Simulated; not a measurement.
# Pulling apart: C4, between Cu (111) faces with pyramids, part 4 of 5

When does the contact break, and what does it conduct before?

DFT PBE, plane waves, PAW; relaxation of a junction, electrodes held but for their tips (the session's first sound run).

So far, conductance of the junction (G₀): step 3 (the open system, displacement 0 Å) 0.0853; step 5 (displacement 0.4 Å) 0.0693.

## (7) Transmission, displacement 0.8 Å

This step: DFT PBE, plane waves, PAW; transmission of a junction between electrodes.

The transmission is computed for this geometry in the same way.

input.yaml reads:

```yaml
crystal:
  lattice:
    - [7.7003928471, 0.0, 0.0]
    - [3.8501964236, 6.6687358247, 0.0]
    - [0.0, 0.0, 27.1506238876]
  atoms:
    - { symbol: Cu, position: [0.722222222, 0.722222222, 0.0] }
    - { symbol: Cu, position: [0.722222222, 0.055555556, 0.0] }
    - { symbol: Cu, position: [0.722222222, 0.388888889, 0.0] }
    - { symbol: Cu, position: [0.055555556, 0.722222222, 0.0] }
    - { symbol: Cu, position: [0.0555555557, 0.0555555557, 0.0] }
    - { symbol: Cu, position: [0.0555555557, 0.3888888887, 0.0] }
    - { symbol: Cu, position: [0.388888889, 0.722222222, 0.0] }
    - { symbol: Cu, position: [0.3888888887, 0.0555555557, 0.0] }
    - { symbol: Cu, position: [0.388888889, 0.388888889, 0.0] }
    - { symbol: Cu, position: [0.8333333333, 0.8333333333, 0.077190914] }
    - { symbol: Cu, position: [0.833333333, 0.166666667, 0.077190914] }
    - { symbol: Cu, position: [0.833333333, 0.5, 0.077190914] }
    - { symbol: Cu, position: [0.166666667, 0.833333333, 0.077190914] }
    - { symbol: Cu, position: [0.1666666667, 0.1666666667, 0.077190914] }
    - { symbol: Cu, position: [0.166666667, 0.5, 0.077190914] }
    - { symbol: Cu, position: [0.5, 0.833333333, 0.077190914] }
    - { symbol: Cu, position: [0.5, 0.166666667, 0.077190914] }
    - { symbol: Cu, position: [0.5, 0.5, 0.077190914] }
    - { symbol: Cu, position: [0.9444444443, 0.9444444443, 0.154381829] }
    - { symbol: Cu, position: [0.944444444, 0.277777778, 0.154381829] }
    - { symbol: Cu, position: [0.9444444443, 0.6111111113, 0.154381829] }
    - { symbol: Cu, position: [0.277777778, 0.944444444, 0.154381829] }
    - { symbol: Cu, position: [0.277777778, 0.277777778, 0.154381829] }
    - { symbol: Cu, position: [0.277777778, 0.611111111, 0.154381829] }
    - { symbol: Cu, position: [0.6111111113, 0.9444444443, 0.154381829] }
    - { symbol: Cu, position: [0.611111111, 0.277777778, 0.154381829] }
    - { symbol: Cu, position: [0.611111111, 0.611111111, 0.154381829] }
    - { symbol: Cu, position: [0.3948332751, 0.3948332751, 0.2306188693] }
    - { symbol: Cu, position: [0.7103334497, 0.3948332751, 0.2306188693] }
    - { symbol: Cu, position: [0.3948332751, 0.7103334497, 0.2306188693] }
    - { symbol: Cu, position: [0.5, 0.5, 0.3191678362] }
    - { symbol: C, position: [0.5, 0.5, 0.3895958968] }
    - { symbol: C, position: [0.5, 0.5, 0.4362042799] }
    - { symbol: C, position: [0.5, 0.5, 0.4866048061] }
    - { symbol: C, position: [0.5, 0.5, 0.5332131892] }
    - { symbol: Cu, position: [0.5, 0.5, 0.6036412498] }
    - { symbol: Cu, position: [0.6051667249, 0.6051667249, 0.6921902167] }
    - { symbol: Cu, position: [0.2896665503, 0.6051667249, 0.6921902167] }
    - { symbol: Cu, position: [0.6051667249, 0.2896665503, 0.6921902167] }
    - { symbol: Cu, position: [0.388888889, 0.388888889, 0.768427257] }
    - { symbol: Cu, position: [0.388888889, 0.722222222, 0.768427257] }
    - { symbol: Cu, position: [0.3888888887, 0.0555555557, 0.768427257] }
    - { symbol: Cu, position: [0.722222222, 0.388888889, 0.768427257] }
    - { symbol: Cu, position: [0.722222222, 0.722222222, 0.768427257] }
    - { symbol: Cu, position: [0.722222222, 0.055555556, 0.768427257] }
    - { symbol: Cu, position: [0.0555555557, 0.3888888887, 0.768427257] }
    - { symbol: Cu, position: [0.055555556, 0.722222222, 0.768427257] }
    - { symbol: Cu, position: [0.0555555557, 0.0555555557, 0.768427257] }
    - { symbol: Cu, position: [0.5, 0.5, 0.845618172] }
    - { symbol: Cu, position: [0.5, 0.833333333, 0.845618172] }
    - { symbol: Cu, position: [0.5, 0.166666667, 0.845618172] }
    - { symbol: Cu, position: [0.833333333, 0.5, 0.845618172] }
    - { symbol: Cu, position: [0.8333333333, 0.8333333333, 0.845618172] }
    - { symbol: Cu, position: [0.833333333, 0.166666667, 0.845618172] }
    - { symbol: Cu, position: [0.166666667, 0.5, 0.845618172] }
    - { symbol: Cu, position: [0.166666667, 0.833333333, 0.845618172] }
    - { symbol: Cu, position: [0.1666666667, 0.1666666667, 0.845618172] }
    - { symbol: Cu, position: [0.611111111, 0.611111111, 0.922809086] }
    - { symbol: Cu, position: [0.6111111113, 0.9444444443, 0.922809086] }
    - { symbol: Cu, position: [0.611111111, 0.277777778, 0.922809086] }
    - { symbol: Cu, position: [0.9444444443, 0.6111111113, 0.922809086] }
    - { symbol: Cu, position: [0.9444444443, 0.9444444443, 0.922809086] }
    - { symbol: Cu, position: [0.944444444, 0.277777778, 0.922809086] }
    - { symbol: Cu, position: [0.277777778, 0.611111111, 0.922809086] }
    - { symbol: Cu, position: [0.277777778, 0.944444444, 0.922809086] }
    - { symbol: Cu, position: [0.277777778, 0.277777778, 0.922809086] }
kpoints:
  mp_grid: { grid: [4, 4, 1] }
scf:
  occupations: { method: fermi_dirac, width: 0.1 }
hamiltonian:
  xc: pbe
output:
  transmission:
    leads: [[57, 0]]
    e_range: [-0.42, 0.42]
    de: 0.035
    kmesh: [4, 4]
  write_potential: true
  write_density: true
  volumetric_format: npy
```

Command:

```sh
$ dft run input.yaml --threads 16 --pin off --max-ram 61440MiB --backend cuda --events-out ev --progress --plain --runs-dir out --max-vram 78GiB
```

Numbers of over 12 decimals in the logs are rounded to 6 here.

The program printed:

```text
[...]
Crystal: 66 atoms, lattice volume = 1394.236 Å³
Basis set: ecut = 420 eV, 27193 PW (Γ)
Bands: 717, of which v1, the nominal top of the filled ones, is band 597 counted from 1 (596 counted from 0)
Symmetry: 12 space group operations
[...]
k-points: 4 of 16
[...]
transmission: 136 of 136 steps passed
[...]
SCF converged after 15 iterations
[...]
--- Transmission ---
  basis      : 451 plane waves across, 34 finite elements along
  points     : 4, standing for a mesh of 4 x 4
  on the GPU : 4 of these points
[...]
filled         : 19.7 meV over the level at which it is neutral
    channels       : 7.312500e0 a spin
[...]
junction   : crystal 0 to crystal 0, -0.35 to 24.70 Å
    transmission   : 3.862508e-2 a spin
[...]
resistance     : 1.2607e-1 Ω µm² beyond half of each lead's own
```

The job ended after 39 s (1 × NVIDIA GB200 with 16 threads of Arm Neoverse V2, shared host; peak memory 4.9 GiB).

The conductance is 0.0522 G₀; the transmission at the nearest energy alone would give 0.0386 G₀, so T(E) varies within the thermal window. The conductance is 0.75 times that of the last run that gave one. The lead's Hamiltonian steps by 31.9 meV, which the program calls too much for a lead. The largest term of the program's error estimate is 79 %, from the steps of its leads' Hamiltonians or their offsets.

## (8) Relaxing the junction, displacement 1.2 Å

This step: DFT PBE, plane waves, PAW; relaxation of a junction, electrodes held but for their tips.

The electrodes are moved to a displacement of 1.2 Å, starting from the last relaxed geometry, with the added length put in thirds behind each tip atom and into one gap between the tips; the free atoms then relax.

The cell differs from the one that the last finished run ended in (c 27.151 → 27.551 Å).

input.yaml reads:

```yaml
crystal:
  lattice:
    - [7.7003928471, 0.0, 0.0]
    - [3.8501964236, 6.6687358247, 0.0]
    - [0.0, 0.0, 27.5506238876]
  atoms:
    - { symbol: Cu, position: [0.722222222, 0.722222222, 0.0] }
    - { symbol: Cu, position: [0.722222222, 0.055555556, 0.0] }
    - { symbol: Cu, position: [0.722222222, 0.388888889, 0.0] }
    - { symbol: Cu, position: [0.055555556, 0.722222222, 0.0] }
    - { symbol: Cu, position: [0.055555556, 0.055555556, 0.0] }
    - { symbol: Cu, position: [0.055555556, 0.388888889, 0.0] }
    - { symbol: Cu, position: [0.388888889, 0.722222222, 0.0] }
    - { symbol: Cu, position: [0.388888889, 0.055555556, 0.0] }
    - { symbol: Cu, position: [0.388888889, 0.388888889, 0.0] }
    - { symbol: Cu, position: [0.833333333, 0.833333333, 0.0760702] }
    - { symbol: Cu, position: [0.833333333, 0.166666667, 0.0760702] }
    - { symbol: Cu, position: [0.833333333, 0.5, 0.0760702] }
    - { symbol: Cu, position: [0.166666667, 0.833333333, 0.0760702] }
    - { symbol: Cu, position: [0.166666667, 0.166666667, 0.0760702] }
    - { symbol: Cu, position: [0.166666667, 0.5, 0.0760702] }
    - { symbol: Cu, position: [0.5, 0.833333333, 0.0760702] }
    - { symbol: Cu, position: [0.5, 0.166666667, 0.0760702] }
    - { symbol: Cu, position: [0.5, 0.5, 0.0760702] }
    - { symbol: Cu, position: [0.944444444, 0.944444444, 0.152140401] }
    - { symbol: Cu, position: [0.944444444, 0.277777778, 0.152140401] }
    - { symbol: Cu, position: [0.944444444, 0.611111111, 0.152140401] }
    - { symbol: Cu, position: [0.277777778, 0.944444444, 0.152140401] }
    - { symbol: Cu, position: [0.277777778, 0.277777778, 0.152140401] }
    - { symbol: Cu, position: [0.277777778, 0.611111111, 0.152140401] }
    - { symbol: Cu, position: [0.611111111, 0.944444444, 0.152140401] }
    - { symbol: Cu, position: [0.611111111, 0.277777778, 0.152140401] }
    - { symbol: Cu, position: [0.611111111, 0.611111111, 0.152140401] }
    - { symbol: Cu, position: [0.394833275, 0.394833275, 0.227270577] }
    - { symbol: Cu, position: [0.71033345, 0.394833275, 0.227270577] }
    - { symbol: Cu, position: [0.394833275, 0.71033345, 0.227270577] }
    - { symbol: Cu, position: [0.5, 0.5, 0.319373501] }
    - { symbol: C, position: [0.5, 0.5, 0.388779036] }
    - { symbol: C, position: [0.5, 0.5, 0.434710725] }
    - { symbol: C, position: [0.5, 0.5, 0.489219075] }
    - { symbol: C, position: [0.5, 0.5, 0.535150764] }
    - { symbol: Cu, position: [0.5, 0.5, 0.604556299] }
    - { symbol: Cu, position: [0.605166725, 0.605166725, 0.696659223] }
    - { symbol: Cu, position: [0.28966655, 0.605166725, 0.696659223] }
    - { symbol: Cu, position: [0.605166725, 0.28966655, 0.696659223] }
    - { symbol: Cu, position: [0.388888889, 0.388888889, 0.771789399] }
    - { symbol: Cu, position: [0.388888889, 0.722222222, 0.771789399] }
    - { symbol: Cu, position: [0.388888889, 0.055555556, 0.771789399] }
    - { symbol: Cu, position: [0.722222222, 0.388888889, 0.771789399] }
    - { symbol: Cu, position: [0.722222222, 0.722222222, 0.771789399] }
    - { symbol: Cu, position: [0.722222222, 0.055555556, 0.771789399] }
    - { symbol: Cu, position: [0.055555556, 0.388888889, 0.771789399] }
    - { symbol: Cu, position: [0.055555556, 0.722222222, 0.771789399] }
    - { symbol: Cu, position: [0.055555556, 0.055555556, 0.771789399] }
    - { symbol: Cu, position: [0.5, 0.5, 0.8478596] }
    - { symbol: Cu, position: [0.5, 0.833333333, 0.8478596] }
    - { symbol: Cu, position: [0.5, 0.166666667, 0.8478596] }
    - { symbol: Cu, position: [0.833333333, 0.5, 0.8478596] }
    - { symbol: Cu, position: [0.833333333, 0.833333333, 0.8478596] }
    - { symbol: Cu, position: [0.833333333, 0.166666667, 0.8478596] }
    - { symbol: Cu, position: [0.166666667, 0.5, 0.8478596] }
    - { symbol: Cu, position: [0.166666667, 0.833333333, 0.8478596] }
    - { symbol: Cu, position: [0.166666667, 0.166666667, 0.8478596] }
    - { symbol: Cu, position: [0.611111111, 0.611111111, 0.9239298] }
    - { symbol: Cu, position: [0.611111111, 0.944444444, 0.9239298] }
    - { symbol: Cu, position: [0.611111111, 0.277777778, 0.9239298] }
    - { symbol: Cu, position: [0.944444444, 0.611111111, 0.9239298] }
    - { symbol: Cu, position: [0.944444444, 0.944444444, 0.9239298] }
    - { symbol: Cu, position: [0.944444444, 0.277777778, 0.9239298] }
    - { symbol: Cu, position: [0.277777778, 0.611111111, 0.9239298] }
    - { symbol: Cu, position: [0.277777778, 0.944444444, 0.9239298] }
    - { symbol: Cu, position: [0.277777778, 0.277777778, 0.9239298] }
kpoints:
  mp_grid: { grid: [2, 2, 1] }
scf:
  occupations: { method: fermi_dirac, width: 0.1 }
hamiltonian:
  xc: pbe
relax:
  constraints:
    - { sites: [0, 1, 2, 3, 4, 5, 6, 7, 8, 9, 10, 11, 12, 13, 14, 15, 16, 17, 18, 19, 20, 21, 22, 23, 24, 25, 26, 39, 40, 41, 42, 43, 44, 45, 46, 47, 48, 49, 50, 51, 52, 53, 54, 55, 56, 57, 58, 59, 60, 61, 62, 63, 64, 65] }
  f_tol: 0.05
  max_steps: 45
```

The program printed:

```text
[...]
Crystal: 66 atoms, lattice volume = 1414.776 Å³
Basis set: ecut = 420 eV, 27591 PW (Γ), exchange–correlation on 108×108×384 points (8 copies of the dense FFT grid, shifted against one another)
Bands: 717, of which v1, the nominal top of the filled ones, is band 597 counted from 1 (596 counted from 0)
Symmetry: 12 space group operations
[...]
k-points: 2 of 4
[...]
- { symbol: Cu, position: [0.500000, 0.833333, 0.076070] }
[...]
- { symbol: C, position: [0.500000, 0.500000, 0.391180] }
    - { symbol: C, position: [0.500000, 0.500000, 0.437116] }
    - { symbol: C, position: [0.500000, 0.500000, 0.486813] }
    - { symbol: C, position: [0.500000, 0.500000, 0.532750] }
[...]
- { symbol: Cu, position: [0.944444, 0.277777778, 0.923930] }
    - { symbol: Cu, position: [0.277778, 0.611111, 0.923930] }
    - { symbol: Cu, position: [0.277778, 0.944444, 0.923930] }
    - { symbol: Cu, position: [0.277777778, 0.277778, 0.923930] }
[key lines of the parts left out:]
SCF converged after 8 iterations
```

The job ended after 6.9 s (1 × NVIDIA GB200 with 16 threads; peak memory 1.6 GiB; 16 s of CPU time).

The steps of the relaxation:

```csv
step,energy less that of the first step (eV),largest force component (eV/Å)
1,0.0000,3.2496
2,-0.2333,1.9758
3,-0.2748,1.1527
4,-0.2861,0.0734
5,-0.2863,0.0399
```

Forces are held to the 12 operations that the run works with; a distortion that breaks them can't arise in this run.

The atoms that moved most (Å):

```csv
atom,dx,dy,dz,length
Cu31,0.000,0.000,0.068,0.068
Cu36,0.000,0.000,-0.068,0.068
C33,0.000,0.000,0.066,0.066
C34,0.000,0.000,-0.066,0.066
C32,0.000,0.000,0.066,0.066
C35,0.000,0.000,-0.066,0.066
```

The largest force component on a free atom ends at 0.040 eV/Å, under the limit of 0.05. The apex atoms end 7.72 Å apart, and their nearest bridge atoms lie at 1.91 Å (Cu–C) and 1.91 Å (Cu–C).

## (9) The open system, displacement 1.2 Å

This step: DFT PBE, plane waves, PAW; transmission of a junction between electrodes.

The transmission is computed for this geometry in the same way.

input.yaml reads:

```yaml
crystal:
  lattice:
    - [7.7003928471, 0.0, 0.0]
    - [3.8501964236, 6.6687358247, 0.0]
    - [0.0, 0.0, 27.5506238876]
  atoms:
    - { symbol: Cu, position: [0.722222222, 0.722222222, 0.0] }
    - { symbol: Cu, position: [0.722222222, 0.055555556, 0.0] }
    - { symbol: Cu, position: [0.722222222, 0.388888889, 0.0] }
    - { symbol: Cu, position: [0.055555556, 0.722222222, 0.0] }
    - { symbol: Cu, position: [0.0555555557, 0.0555555557, 0.0] }
    - { symbol: Cu, position: [0.0555555557, 0.3888888887, 0.0] }
    - { symbol: Cu, position: [0.388888889, 0.722222222, 0.0] }
    - { symbol: Cu, position: [0.3888888887, 0.0555555557, 0.0] }
    - { symbol: Cu, position: [0.388888889, 0.388888889, 0.0] }
    - { symbol: Cu, position: [0.8333333333, 0.8333333333, 0.0760702] }
    - { symbol: Cu, position: [0.833333333, 0.166666667, 0.0760702] }
    - { symbol: Cu, position: [0.833333333, 0.5, 0.0760702] }
    - { symbol: Cu, position: [0.166666667, 0.833333333, 0.0760702] }
    - { symbol: Cu, position: [0.1666666667, 0.1666666667, 0.0760702] }
    - { symbol: Cu, position: [0.166666667, 0.5, 0.0760702] }
    - { symbol: Cu, position: [0.5, 0.833333333, 0.0760702] }
    - { symbol: Cu, position: [0.5, 0.166666667, 0.0760702] }
    - { symbol: Cu, position: [0.5, 0.5, 0.0760702] }
    - { symbol: Cu, position: [0.9444444443, 0.9444444443, 0.152140401] }
    - { symbol: Cu, position: [0.944444444, 0.277777778, 0.152140401] }
    - { symbol: Cu, position: [0.9444444443, 0.6111111113, 0.152140401] }
    - { symbol: Cu, position: [0.277777778, 0.944444444, 0.152140401] }
    - { symbol: Cu, position: [0.277777778, 0.277777778, 0.152140401] }
    - { symbol: Cu, position: [0.277777778, 0.611111111, 0.152140401] }
    - { symbol: Cu, position: [0.6111111113, 0.9444444443, 0.152140401] }
    - { symbol: Cu, position: [0.611111111, 0.277777778, 0.152140401] }
    - { symbol: Cu, position: [0.611111111, 0.611111111, 0.152140401] }
    - { symbol: Cu, position: [0.3948832857, 0.3948832857, 0.2273534428] }
    - { symbol: Cu, position: [0.7102334287, 0.3948832857, 0.2273534428] }
    - { symbol: Cu, position: [0.3948832857, 0.7102334287, 0.2273534428] }
    - { symbol: Cu, position: [0.5, 0.5, 0.3218401509] }
    - { symbol: C, position: [0.5, 0.5, 0.3911796278] }
    - { symbol: C, position: [0.5, 0.5, 0.4371164856] }
    - { symbol: C, position: [0.5, 0.5, 0.4868133144] }
    - { symbol: C, position: [0.5, 0.5, 0.5327501722] }
    - { symbol: Cu, position: [0.5, 0.5, 0.6020896491] }
    - { symbol: Cu, position: [0.6051167143, 0.6051167143, 0.6965763572] }
    - { symbol: Cu, position: [0.2897665713, 0.6051167143, 0.6965763572] }
    - { symbol: Cu, position: [0.6051167143, 0.2897665713, 0.6965763572] }
    - { symbol: Cu, position: [0.388888889, 0.388888889, 0.771789399] }
    - { symbol: Cu, position: [0.388888889, 0.722222222, 0.771789399] }
    - { symbol: Cu, position: [0.3888888887, 0.0555555557, 0.771789399] }
    - { symbol: Cu, position: [0.722222222, 0.388888889, 0.771789399] }
    - { symbol: Cu, position: [0.722222222, 0.722222222, 0.771789399] }
    - { symbol: Cu, position: [0.722222222, 0.055555556, 0.771789399] }
    - { symbol: Cu, position: [0.0555555557, 0.3888888887, 0.771789399] }
    - { symbol: Cu, position: [0.055555556, 0.722222222, 0.771789399] }
    - { symbol: Cu, position: [0.0555555557, 0.0555555557, 0.771789399] }
    - { symbol: Cu, position: [0.5, 0.5, 0.8478596] }
    - { symbol: Cu, position: [0.5, 0.833333333, 0.8478596] }
    - { symbol: Cu, position: [0.5, 0.166666667, 0.8478596] }
    - { symbol: Cu, position: [0.833333333, 0.5, 0.8478596] }
    - { symbol: Cu, position: [0.8333333333, 0.8333333333, 0.8478596] }
    - { symbol: Cu, position: [0.833333333, 0.166666667, 0.8478596] }
    - { symbol: Cu, position: [0.166666667, 0.5, 0.8478596] }
    - { symbol: Cu, position: [0.166666667, 0.833333333, 0.8478596] }
    - { symbol: Cu, position: [0.1666666667, 0.1666666667, 0.8478596] }
    - { symbol: Cu, position: [0.611111111, 0.611111111, 0.9239298] }
    - { symbol: Cu, position: [0.6111111113, 0.9444444443, 0.9239298] }
    - { symbol: Cu, position: [0.611111111, 0.277777778, 0.9239298] }
    - { symbol: Cu, position: [0.9444444443, 0.6111111113, 0.9239298] }
    - { symbol: Cu, position: [0.9444444443, 0.9444444443, 0.9239298] }
    - { symbol: Cu, position: [0.944444444, 0.277777778, 0.9239298] }
    - { symbol: Cu, position: [0.277777778, 0.611111111, 0.9239298] }
    - { symbol: Cu, position: [0.277777778, 0.944444444, 0.9239298] }
    - { symbol: Cu, position: [0.277777778, 0.277777778, 0.9239298] }
kpoints:
  mp_grid: { grid: [4, 4, 1] }
scf:
  occupations: { method: fermi_dirac, width: 0.1 }
hamiltonian:
  xc: pbe
output:
  transmission:
    leads: [[57, 0]]
    e_range: [-0.42, 0.42]
    de: 0.035
    kmesh: [4, 4]
  write_potential: true
  write_density: true
  volumetric_format: npy
```

The program printed:

```text
[...]
Crystal: 66 atoms, lattice volume = 1414.776 Å³
Basis set: ecut = 420 eV, 27591 PW (Γ)
Bands: 717, of which v1, the nominal top of the filled ones, is band 597 counted from 1 (596 counted from 0)
Symmetry: 12 space group operations
[...]
k-points: 4 of 16
[...]
transmission: 140 of 140 steps passed
[...]
SCF converged after 15 iterations
[...]
--- Transmission ---
  basis      : 451 plane waves across, 35 finite elements along
  points     : 4, standing for a mesh of 4 x 4
  on the GPU : 4 of these points
[...]
filled         : 19.9 meV over the level at which it is neutral
    channels       : 7.312500e0 a spin
[...]
junction   : crystal 0 to crystal 0, -0.35 to 25.10 Å
    transmission   : 2.389774e-2 a spin
[...]
resistance     : 1.9039e-1 Ω µm² beyond half of each lead's own
```

Elapsed: 38 s, on 1 × NVIDIA GB200 with 16 threads; peak memory 4.8 GiB.

The conductance is 0.0346 G₀; the transmission at the nearest energy alone would give 0.0239 G₀, so T(E) varies within the thermal window. The conductance is 0.66 times that of the last run that gave one. The lead's Hamiltonian steps by 32.1 meV, which the program calls too much for a lead. The largest term of the program's error estimate is 101 %, from the steps of its leads' Hamiltonians or their offsets.

[end of part 4 of 5]

[Logs are printed without paths, hosts, clocks, repeated set-up lines and the standing remarks that a program may print on its own settings, such as how far it seeks lower states.]

[Hosts, paths, dates, database ids (printed as entryN), source tags and the programs' standing remarks are cut or masked in the printed files.]
